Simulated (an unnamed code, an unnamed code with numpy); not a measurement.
## GaAs (6H polytype, cell built by hand): Seebeck coefficient, 600 K against p-type doping, fitted and tested on a withheld row

System: GaAs (6H polytype, cell built by hand), 6 Ga and 6 As in the cell, space group P6_3mc. Cell as run: a = 4.001, b = 4.001, c = 19.668 Å, angles 90.0, 90.0, 120.0°, 12 atoms. From the study “Band extrema and thermoelectric coefficients of GaAs (6H polytype, cell built by hand)”.

Method: DFT r2SCAN, scalar-relativistic, plane waves, PAW; PAW set soft_1 (unnamed code). Settings shared by all rows: cutoff 500 eV. Semilocal functionals usually give gaps that are too small, and light masses that are too light along with them. Spin–orbit coupling is left out, which can shift and split bands of the heavier elements. The cell was built by hand with ideal stacking and relaxed free-standing, without a substrate.

Boltzmann transport in rigid bands with a constant relaxation time, without phonon drag. Mean of the diagonal.

The table, with one value held back:

| p-type doping (cm⁻³) | Seebeck coefficient, 600 K (μV/K) |
| --- | --- |
| 1.000e17 | 780.4 |
| 1.000e18 | 583.6 |
| 3.000e18 | 489.1 |
| 1.000e19 | 386.0 |
| 3.000e19 | ? |
| 1.000e20 | 195.2 |
| 3.000e20 | 114.9 |
| 1.000e21 | 51.5 |

Fit the rows given and predict the Seebeck coefficient, 600 K at p-type doping = 3.000e19 cm⁻³.

**Law.** For a non-degenerate semiconductor the Seebeck coefficient moves by (k/e) ln 10 = 198 μV/K for each decade of carriers, a straight line in log10 n. Only rows with |S| over 200 μV/K (a picked bound, near the onset of degeneracy) and past any maximum of |S| are used. In symbols, S = c0 + c1 log10 n, with Seebeck coefficient, 600 K in μV/K.

**Fit.** Least squares on 4 rows: the means are 18.1193 for log10 n and 559.775 for the value; the sums about the means are Sxx = 2.17065 and Sxy = -428.112. So c1 = Sxy/Sxx = -197.228 and c0 = 559.775 − c1 × 18.1193 = 4133.4.

| p-type doping (cm⁻³) | log10 n | computed | fit | computed − fit |
| --- | --- | --- | --- | --- |
| 1.000e17 | 17 | 780.4 | 780.52 | -0.12 |
| 1.000e18 | 18 | 583.6 | 583.30 | 0.30 |
| 3.000e18 | 18.477 | 489.1 | 489.22 | -0.12 |
| 1.000e19 | 19 | 386.0 | 386.07 | -0.07 |

The slope is -197 μV/K a decade, 99 % of the non-degenerate 198.

**Prediction.** At p-type doping = 3.000e19 cm⁻³, log10 n = 19.477, so the law predicts 291.99 μV/K. The computed value is 293.2 μV/K, 1.21 above the prediction (0.4 % of it). The row lies beyond the fitted rows, so this is an extrapolation. The miss is 6.8 times the rms residual of the fit, 0.18.

Measured cost of this study's runs, whether or not they are used above (unnamed code, r2SCAN, GaAs, 12 atoms, cutoff 500 eV), all on 4 threads of Intel Xeon at 2.50GHz (Skylake/Cascade Lake), shared host:

| run | k-mesh | dense mesh | runs | wall time |
| --- | --- | --- | --- | --- |
| SCF | 6×6×1 | – | 1 | 30 s |
| cell relaxation | 9×9×2 | – | 2 | 2.3 to 5.7 min each |
| SCF, dense-mesh levels and bands, from a saved state | 9×9×2 | 12×12×2 | 1 | 2.6 min |
| SCF and states at listed k-points, from a saved state | 9×9×2 | – | 1 | 4.8 min |

Each time is that of one step. Some steps read the files of earlier runs, which need not all be listed here.

[Hosts, paths, dates, database ids (printed as entryN), source tags and the programs' standing remarks are cut or masked in the printed files.]
